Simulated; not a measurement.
# Simulated STM of Pd(110)-(3x1)-Br, longbridge site, part 2 of 3

Aim: Tersoff-Hamann images and vacuum spectra of Pd(110)-(3x1)-Br, longbridge site.

Plane-wave DFT, PBE, built-in PAW (the session's first sound run).

So far. Step 2 (Relaxing the slab): The work function of the upper face is 5.26 eV.

## 3. Band densities for the images

This step: plane-wave DFT, PBE, built-in PAW; Tersoff-Hamann images.

In the Tersoff-Hamann model the current follows the density of the states between the Fermi level and the bias, at the tip's place. That density is a faint tail, so the mesh is dense, empty bands are added and converged tightly, and narrow windows give the spectrum.

Contents of input.yaml:

```yaml
crystal:
  lattice:
    - [3.89, 0.0, 0.0]
    - [0.0, 8.2519361364, 0.0]
    - [0.0, 0.0, 24.2882991516]
  atoms:
    - { symbol: Pd, position: [0.0, 0.0, 0.3499627515] }
    - { symbol: Pd, position: [0.0, 0.33333333, 0.3499627515] }
    - { symbol: Pd, position: [0.0, 0.66666667, 0.3499627515] }
    - { symbol: Pd, position: [0.5, 0.16666667, 0.4065876588] }
    - { symbol: Pd, position: [0.5, 0.5, 0.4065876588] }
    - { symbol: Pd, position: [0.5, 0.83333333, 0.4065876588] }
    - { symbol: Pd, position: [0.0, 0.0, 0.465983046] }
    - { symbol: Pd, position: [0.0, 0.333081513, 0.4646896559] }
    - { symbol: Pd, position: [0.0, 0.666918487, 0.4646896559] }
    - { symbol: Pd, position: [0.5, 0.1651551497, 0.5250078645] }
    - { symbol: Pd, position: [0.5, 0.5, 0.5241358478] }
    - { symbol: Pd, position: [0.5, 0.8348448503, 0.5250078645] }
    - { symbol: Pd, position: [0.0, 0.0, 0.585899747] }
    - { symbol: Pd, position: [0.0, 0.3350205824, 0.5780612189] }
    - { symbol: Pd, position: [0.0, 0.6649794176, 0.5780612189] }
    - { symbol: Br, position: [0.5, 0.0, 0.6528982689] }
kpoints:
  mp_grid: { grid: [16, 8, 1] }
hamiltonian:
  xc: pbe
scf:
  occupations: { method: fermi_dirac, width: 0.05 }
  convergence: { dr2_threshold: 1.0e-09 }
  n_extra_bands: 31
efield:
  axis: 3
  dipole_correction: true
  ramp_position: 0.97
  ramp_width: 0.06
output:
  band_densities:
    - { e_range: [-0.05, 0] }
    - { e_range: [-0.4, 0] }
    - { e_range: [-1.2, 0] }
    - { e_range: [0, 0.05] }
    - { e_range: [0, 0.4] }
    - { e_range: [0, 1.2] }
    - { e_range: [-2.0, -1.8] }
    - { e_range: [-1.8, -1.6] }
    - { e_range: [-1.6, -1.4] }
    - { e_range: [-1.4, -1.2] }
    - { e_range: [-1.2, -1.0] }
    - { e_range: [-1.0, -0.8] }
    - { e_range: [-0.8, -0.6] }
    - { e_range: [-0.6, -0.4] }
    - { e_range: [-0.4, -0.2] }
    - { e_range: [-0.2, 0.0] }
    - { e_range: [0.0, 0.2] }
    - { e_range: [0.2, 0.4] }
    - { e_range: [0.4, 0.6] }
    - { e_range: [0.6, 0.8] }
    - { e_range: [0.8, 1.0] }
    - { e_range: [1.0, 1.2] }
    - { e_range: [1.2, 1.4] }
    - { e_range: [1.4, 1.6] }
    - { e_range: [1.6, 1.8] }
    - { e_range: [1.8, 2.0] }
  band_residual_tolerance: 0.0001
  dos: { projected: true, e_range: [-5, 4] }
  write_potential: true
  write_density: true
  volumetric_format: npy
```

Started as:

```
> dft run input.yaml --threads 4 --pin off --max-ram 12288MiB --backend cpu --events-out ev --progress --plain --runs-dir out
```

Numbers of over 12 decimals in the logs are rounded to 6 here.

What it wrote:

```text
[...]
Crystal: 16 atoms, lattice volume = 779.655 Å³
Basis set: ecut = 420 eV, 15263 PW (Γ)
Bands: 170, of which v1, the nominal top of the filled ones, is band 139 counted from 1 (138 counted from 0)
Symmetry: 4 space group operations
[...]
k-points: 45 of 128
[...]
SCF iter   1: F=—  HF=-107371.055168 eV  |F-HF|=—  |Δ(HF+E_count)|=         —  Δρ=7.25e-3  dr2=1.89e0  ethr=1.77e-3  p=-0.102 e·Å  D=-2.38e-2 V/Å  ΔV_dip=0.58 eV  dr2_dipole=2.24e-1  V_vac-E_F(+/−)=5.14/4.57 eV  ⟨swp⟩=8.0  Hψ=35131  notcnv=0  defer=482
[...]
SCF iter  15: F=-107370.997031 eV  HF=-107370.997031 eV  |F-HF|=2.76e-10  |Δ(HF+E_count)|=   3.49e-9  Δρ=1.76e-7  dr2=5.56e-10  ethr=1.00e-12  p=-0.072 e·Å  D=-1.66e-2 V/Å  ΔV_dip=0.40 eV  dr2_dipole=1.15e-11  V_vac-E_F(+/−)=5.26/4.86 eV  ⟨swp⟩=24.9  Hψ=38383  notcnv=0
SCF 1 converged in 15 iterations: F = -107370.997031 eV  dr2 = 5.56e-10
[...]
WARN: The output density's exchange-correlation potential varies sharply where the density is thin. Do not read a vacuum level from v_tot or v_xc, or from such a field of the output density. On a cell that repeats whose density bears no net charge and no dipole along the vacuum's axis use v_es (v_loc + v_h of the components); under efield.dipole_correction with no amplitude use v_es + v_field, which holds any externa [...]
SCF converged after 15 iterations
Free energy (F): -107370.997031 eV
[...]
Internal energy: -107370.703860 eV  (E = F + TS)
E sigma→0 (E₀):  -107370.850445 eV
Entropy (-TS):   -0.293172 eV (-18.323 meV/atom)
Fermi energy:    2.330367 eV
Dipole field:    D = -0.016614 V/Å  (p = -0.071582 e·Å, saw-weighted, corrected)
Work function:   Φ+ = 5.2647 eV   Φ− = 4.8612 eV
[...]
--- Band table (eV; the first three rows and the last of 45) ---
  k-point 0: bands = [... 135 lower, 2.1589, 2.2178, 2.2521, 2.3781, 2.3861, 2.4109, 2.4901, 2.5093, ... 27 higher]
  k-point 1: bands = [... 135 lower, 2.1768, 2.2369, 2.2989, 2.4450, 2.4630, 2.5240, 2.5418, 2.7117, ... 27 higher]
  k-point 2: bands = [... 135 lower, 2.1895, 2.2575, 2.3434, 2.3769, 2.4078, 2.5429, 2.5718, 2.7247, ... 27 higher]
  k-point 44: bands = [... 135 lower, 2.3630, 2.3636, 2.4051, 2.4527, 2.5849, 2.7939, 2.8330, 3.0947, ... 27 higher]
--- Band densities, each state counted as filled ---
  window                                       electrons  max residual (eV)  cut levels
  e_range: [-0.05, 0]                           1.656250             2.7e-6           0
  e_range: [-0.4, 0]                           16.265625             2.7e-6           0
  e_range: [-1.2, 0]                           43.515625             2.7e-6           0
  e_range: [0, 0.05]                            2.125000             8.1e-6           0
  e_range: [0, 0.4]                             8.015625             1.6e-5           0
  e_range: [0, 1.2]                            11.468750             3.3e-5           0
  e_range: [-2, -1.8]                           7.406250             2.1e-6           0
  e_range: [-1.8, -1.6]                         5.562500             2.1e-6           0
  e_range: [-1.6, -1.4]                         7.093750             2.2e-6           0
  e_range: [-1.4, -1.2]                         6.437500             2.1e-6           0
  e_range: [-1.2, -1]                           7.156250             2.1e-6           0
  e_range: [-1, -0.8]                           5.984375             2.2e-6           0
  e_range: [-0.8, -0.6]                         6.250000             2.2e-6           0
  e_range: [-0.6, -0.4]                         7.859375             2.2e-6           0
  e_range: [-0.4, -0.2]                         8.750000             2.2e-6           0
  e_range: [-0.2, 0]                            7.515625             2.7e-6           0
  e_range: [0, 0.2]                             5.953125             9.3e-6           0
  e_range: [0.2, 0.4]                           2.062500             1.6e-5           0
  e_range: [0.4, 0.6]                           0.578125             1.8e-5           0
  e_range: [0.6, 0.8]                           1.000000             3.3e-5           0
  e_range: [0.8, 1]                             0.906250             2.1e-5           0
  e_range: [1, 1.2]                             0.968750             3.1e-5           0
  e_range: [1.2, 1.4]                           0.671875             2.7e-5           0
  e_range: [1.4, 1.6]                           0.718750             2.6e-5           0
  e_range: [1.6, 1.8]                           0.812500             1.7e-5           0
  e_range: [1.8, 2]                             1.140625             2.6e-5           0
```

Wall time 5.2 min (4 threads of Arm Neoverse V2, shared host); peak memory 6.8 GiB.

Reading the cycles: dr2 is the Hartree energy of the density residual (eV), the measure of convergence; HF is the Harris–Foulkes estimate of the energy, which meets the free energy F at convergence.

Numbers from this step:

- energy at zero smearing: -107370.8504 eV
- work function, upper face: 5.265 eV
- work function, lower face: 4.861 eV
- dipole along the normal: -0.07158 e·Å
- decay constant at -0.05 V: 1.284 Å⁻¹
- decay constant at -0.4 V: 1.294 Å⁻¹
- decay constant at -1.2 V: 1.324 Å⁻¹
- decay constant at +0.05 V: 1.274 Å⁻¹
- decay constant at +0.4 V: 1.245 Å⁻¹
- decay constant at +1.2 V: 1.169 Å⁻¹
- step between the vacuum levels: 0.4035 eV

Tip height over the top atom over a1 and a2. Constant current at the density 5.363e-06 e/Å^3, sample bias +0.4 V.

Ten even steps from '0' (1.91 Å) to '9' (3.97 Å), each cell a mean:
```
999999999999999999999999999
899999999999999999999999999
888888888999999999988888888
777777888888888888888877777
666666777777777777777766666
555555555555555555555555555
333333333333333333333333333
111111111111111111111111111
111100000000000000000000111
000000000000000000000000000
000000000000000000000000000
000000000000000000000000000
000000000000000000000000000
111111111111111111111111111
333333333333333333333333333
444444555555555555555544444
666666666666666666666666666
777777777888888888877777777
888888888888888888888888888
888899999999999999999999888
999999999999999999999999999
999999999999999999999999999
```
Columns: a1 from 0 to 0.963; rows upwards: a2 from 0 to 0.967.

Tip height over the top atom over a1 and a2. Constant current at the density 1.292e-05 e/Å^3, sample bias +1.2 V.

Values in Å, 12 rows by 16 columns, each cell a mean:
```
3.73 3.75 3.77 3.80 3.84 3.86 3.88 3.90 3.90 3.89 3.88 3.85 3.82 3.79 3.76 3.74
3.58 3.60 3.62 3.65 3.69 3.71 3.73 3.75 3.75 3.74 3.73 3.70 3.67 3.64 3.61 3.59
3.30 3.31 3.33 3.36 3.39 3.42 3.44 3.45 3.45 3.44 3.43 3.41 3.38 3.35 3.32 3.30
3.02 3.03 3.04 3.05 3.07 3.08 3.09 3.10 3.10 3.09 3.09 3.07 3.06 3.04 3.03 3.02
2.87 2.87 2.87 2.86 2.86 2.85 2.85 2.84 2.84 2.84 2.85 2.85 2.86 2.86 2.87 2.87
2.84 2.84 2.83 2.82 2.81 2.80 2.79 2.78 2.78 2.78 2.79 2.80 2.81 2.83 2.83 2.84
2.85 2.84 2.84 2.83 2.82 2.81 2.80 2.79 2.79 2.80 2.80 2.81 2.82 2.83 2.84 2.85
2.91 2.91 2.91 2.91 2.91 2.91 2.91 2.91 2.91 2.91 2.91 2.91 2.91 2.91 2.91 2.91
3.13 3.14 3.15 3.17 3.20 3.22 3.23 3.24 3.24 3.24 3.23 3.21 3.19 3.16 3.14 3.13
3.42 3.43 3.45 3.49 3.52 3.54 3.57 3.58 3.58 3.57 3.56 3.53 3.51 3.47 3.44 3.43
3.66 3.67 3.70 3.73 3.76 3.79 3.81 3.82 3.83 3.82 3.80 3.78 3.75 3.71 3.69 3.67
3.76 3.77 3.80 3.83 3.86 3.89 3.91 3.92 3.93 3.92 3.90 3.88 3.85 3.81 3.79 3.77
```
Columns: a1 from 0 to 0.963; rows upwards: a2 from 0 to 0.967.

Tip height over the top atom over a1 and a2. Constant current at the density 1.917e-07 e/Å^3, sample bias -0.05 V.

Ten even steps from '_' (2.23 Å) to '@' (3.90 Å), each cell a mean:
```
@@@@@@@@@@@@@@@@@@@@@@@@@@@@@@@@@@@@@@@@@@@@@@@@@@@@@@
@@@@@@@@@@@@@@@@@@@@@@@@@@@@@@@@@@@@@@@@@@@@@@@@@@@@@@
%%%%%%%%%%%%%%%%%%%%%%%%%%%%%%%%%%%%%%%%%%%%%%%%%%%%%%
############%%%%%%%%%%%%%%%%%%%%%%%%%%%%%%%%##########
******************************************************
++++++++++++++++++++++++++++++++++++++++++++++++++++++
============--------------::::--------------==========
----------::::::::::................::::::::::--------
::::::::::::........________________........::::::::::
::..............________________________..............
..............____________________________............
................________________________..............
::::::::::..........________________..........::::::::
------::::::::::::......________......::::::::::::----
========------------::::::::::::::::------------======
++++++++++++++============================++++++++++++
******************************************************
######################################################
%%%%%%%%%%%%%%%%%%%%%%%%%%%%%%%%%%%%%%%%%%%%%%%%%%%%%%
@@@@@@@@@@@@@@@@@@@@@@@@@@@@@@@@@@@@@@@@@@@@@@@@@@@@@@
@@@@@@@@@@@@@@@@@@@@@@@@@@@@@@@@@@@@@@@@@@@@@@@@@@@@@@
@@@@@@@@@@@@@@@@@@@@@@@@@@@@@@@@@@@@@@@@@@@@@@@@@@@@@@
```
Columns: a1 from 0 to 0.963; rows upwards: a2 from 0 to 0.967.

Tip height over the top atom over a1 and a2. Constant current at the density 6.683e-06 e/Å^3, sample bias -1.2 V.

Ten even steps from '_' (2.39 Å) to '@' (3.95 Å), each cell a mean:
```
%%%%%%%%%%@@@@@@@@@@@@@@@@@@@@@@@@@@@@@@@@@@@@%%%%%%%%
%%%%%%%%%%%%%%@@@@@@@@@@@@@@@@@@@@@@@@@@@@%%%%%%%%%%%%
########%%%%%%%%%%%%%%@@@@@@@@@@@@%%%%%%%%%%%%%%######
********############%%%%%%%%%%%%%%%%############******
++++++++************################************++++++
============++++++++++++++++++++++++++++++++==========
::------------------================------------------
::::::::::::::::::::::::::::::::::::::::::::::::::::::
......................................................
..........____________________________________........
......____________________________________________....
........________________________________________......
..................____________________................
......................::::::::::::....................
::::::::----------------------------------------::::::
----============++++++++++++++++++++++++============--
++++++++++++********************************++++++++++
**********##############%%%%%%%%##############********
############%%%%%%%%%%%%%%%%%%%%%%%%%%%%%%%%##########
%%%%%%%%%%%%%%%%@@@@@@@@@@@@@@@@@@@@@@@@%%%%%%%%%%%%%%
%%%%%%%%%%@@@@@@@@@@@@@@@@@@@@@@@@@@@@@@@@@@@@%%%%%%%%
%%%%%%%%%%@@@@@@@@@@@@@@@@@@@@@@@@@@@@@@@@@@@@%%%%%%%%
```
Columns: a1 from 0 to 0.963; rows upwards: a2 from 0 to 0.967.

Density over a1 and a2. Constant height 3.5 Å over the top atom, sample bias +1.2 V.

Ten even steps from '_' (0.29 × 1e-5 e/Å³) to '@' (4.04 × 1e-5 e/Å³), each cell a mean:
```
++++++++****####%%%%%%@@@@@@@@@@@@%%%%%%####****++++++
======++++++******######%%%%%%%%######******++++++====
--------======++++++++++********++++++++++======------
::::::::::::------------========------------::::::::::
............::::::::::::::::::::::::::::::::..........
______............................................____
______________________________________________________
______________________________________________________
______________________________________________________
______________________________________________________
______________________________________________________
______________________________________________________
______________________________________________________
______________________________________________________
______________________________________________________
______________............................____________
..................::::::::::::::::::::................
::::::::::::::----------------------------::::::::::::
------------========++++++++++++++++========----------
========++++++******################******++++++======
++++++++******####%%%%%%@@@@@@@@%%%%%%####******++++++
++++++******####%%%%@@@@@@@@@@@@@@@@%%%%####******++++
```
Columns: a1 from 0 to 0.963; rows upwards: a2 from 0 to 0.967.

Table of local density of states 4 A over the top atom by energy, zero at the Fermi level; values in e/(Å³ eV):

| energy (eV) | mean over the cell | over Br (atom 16) | over Pd (atom 13) |
| --- | --- | --- | --- |
| -1.90 | 8.3e-7 | 3.1e-6 | 1.3e-6 |
| -1.70 | 1.1e-6 | 3.8e-6 | 1.8e-6 |
| -1.50 | 1.8e-6 | 6.7e-6 | 3.1e-6 |
| -1.30 | 1.7e-6 | 6.0e-6 | 3.3e-6 |
| -1.10 | 1.0e-6 | 3.4e-6 | 2.0e-6 |
| -0.90 | 7.1e-7 | 1.9e-6 | 9.6e-7 |
| -0.70 | 4.9e-7 | 1.3e-6 | 7.1e-7 |
| -0.50 | 1.5e-6 | 4.8e-6 | 2.5e-6 |
| -0.30 | 3.1e-6 | 1.1e-5 | 6.3e-6 |
| -0.10 | 2.1e-6 | 6.8e-6 | 4.5e-6 |
| -0.03 | 1.1e-6 | 3.0e-6 | 2.7e-6 |
| 0.03 | 6.5e-6 | 2.1e-5 | 1.5e-5 |
| 0.10 | 2.9e-6 | 9.5e-6 | 6.6e-6 |
| 0.30 | 4.8e-6 | 1.5e-5 | 1.1e-5 |
| 0.50 | 9.2e-7 | 3.2e-6 | 1.8e-6 |
| 0.70 | 4.9e-6 | 1.1e-5 | 7.7e-6 |
| 0.90 | 3.6e-6 | 8.0e-6 | 5.2e-6 |
| 1.10 | 3.0e-6 | 7.9e-6 | 4.9e-6 |
| 1.30 | 3.6e-6 | 9.9e-6 | 7.1e-6 |
| 1.50 | 3.3e-6 | 9.6e-6 | 6.1e-6 |
| 1.70 | 4.2e-6 | 1.2e-5 | 8.7e-6 |
| 1.90 | 3.9e-6 | 1.3e-5 | 7.0e-6 |

States from 0 to 0.05 eV. Table of planar mean of the window's density by height over the top atom:

| height over the top atom (Å) | planar mean of the window's density (e/Å³) |
| --- | --- |
| 1.50 | 1.6e-4 |
| 1.75 | 8.7e-5 |
| 2.00 | 4.8e-5 |
| 2.25 | 2.6e-5 |
| 2.50 | 1.4e-5 |
| 2.75 | 7.7e-6 |
| 3.00 | 4.1e-6 |
| 3.25 | 2.2e-6 |
| 3.50 | 1.2e-6 |
| 3.75 | 6.2e-7 |
| 4.00 | 3.3e-7 |
| 4.25 | 1.7e-7 |
| 4.50 | 9.1e-8 |
| 4.75 | 4.8e-8 |
| 5.00 | 2.5e-8 |
| 5.25 | 1.3e-8 |
| 5.50 | 7.1e-9 |
| 5.75 | 3.7e-9 |
| 6.00 | 2.0e-9 |
| 6.25 | 1.1e-9 |
| 6.50 | 5.6e-10 |
| 6.75 | 2.9e-10 |

Projected DOS per atom over height of the atomic layer and energy from the Fermi level. Layers: Pd3 Pd3 Pd3 Pd3 Pd3 Br from below.

Ten even steps from '_' (0.01 states/eV) to '@' (3.44 states/eV), each cell a mean:
```
____________
____________
____________
____________
____________
____________
____________
____________
__________..
++++++====..
@@##++##%%..
##++==++++..
##==**==**..
%%--==--##::
##++++**##::
**++******..
++**++**++--
++##--**==..
::++++======
::++##++==++
..++%%++::++
__..::....++
```
Columns: height of the atomic layer (Å) from 8.5 to 15.9 (not evenly spaced); rows upwards: energy from the Fermi level (eV) from -4.97 to 3.92.

(Continued in part 3 of 3.)

[Logs are printed without paths, hosts, clocks, repeated set-up lines and the standing remarks that a program may print on its own settings, such as how far it seeks lower states.]

[Hosts, paths, dates, database ids (printed as entryN), source tags and the programs' standing remarks are cut or masked in the printed files.]
